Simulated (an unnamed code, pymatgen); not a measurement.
# What does Zn₃Pb look like in a diffractometer?

Space group Fm-3m (no. 225), a = 6.7934 Å.

```csv
site,atom,x,y,z
4a,Pb,0,0,0
4b,Zn,1/2,0,0
8c,Zn,1/4,1/4,3/4
```

The structure is made up (other elements in a known structure type) and was relaxed with DFT (r2SCAN) in that symmetry; it need not be stable.

Give the powder pattern for Cu Kα (mean) X-rays, λ = 1.54184 Å, 2θ from 5° to 80° (lines of intensity 0.1 or more; no thermal factor).

```
2θ (°)   d (Å)      I       hkl
22.671  3.9222   23.1       111
26.237  3.3967   12.3       200
37.444  2.4018  100.0       220
44.219  2.0483   13.0       311
46.296  1.9611    3.8       222
53.991  1.6983   17.2       400
59.294  1.5585    5.8       331
60.995  1.5190    5.3       420
67.551  1.3867   34.5       422
72.266  1.3074    4.5  511, 333
79.874  1.2009   10.8       440
```

The strongest lines are 220 at 37.44°, 422 at 67.55° and 111 at 22.67°. These are simulated lines (pymatgen; kinematic powder X-ray diffraction, neutral independent atoms without anomalous dispersion, Lorentz-polarisation factor of an unpolarised beam without monochromator).

Intensity goes as |F|² × multiplicity × Lorentz-polarisation factor, with F = Σ f exp(−B s²) × Σ exp 2πi(hx + ky + lz) over the elements, s = sin θ/λ (f in electrons):

| hkl | s (Å⁻¹) | Pb: f·T × phase sum | Zn: f·T × phase sum | abs F | m | LP | I |
| --- | --- | --- | --- | --- | --- | --- | --- |
| 220 | 0.208 | 68.90 × (4.00) | 24.00 × (12.00) | 563.6 | 12 | 16.7 | 100.0 |
| 311 | 0.244 | 65.99 × (4.00) | 22.69 × (-4.00) | 173.2 | 24 | 11.5 | 13.0 |
| 111 | 0.127 | 75.47 × (4.00) | 26.95 × (-4.00) | 194.1 | 8 | 48.9 | 23.1 |

For 220, |F| is 100 % of what all atoms in phase would give; for 311 it is 32 %.

What the underlying runs cost (Zn3Pb), all on 4 threads of AMD EPYC 7R13 (Zen 3), shared host:

| program | run | level | atoms | k-mesh | cutoff | wall time |
| --- | --- | --- | --- | --- | --- | --- |
| pymatgen | X-ray powder pattern | – | – | – | – | 1.4 s |
| unnamed code | cell relaxation | r2SCAN | 4 | 7×7×7 | 500 eV | 4.2 s |

[Logs are printed without paths, hosts, clocks, repeated set-up lines and the standing remarks that a program may print on its own settings, such as how far it seeks lower states.]

[A formula made up here can match a known compound.]
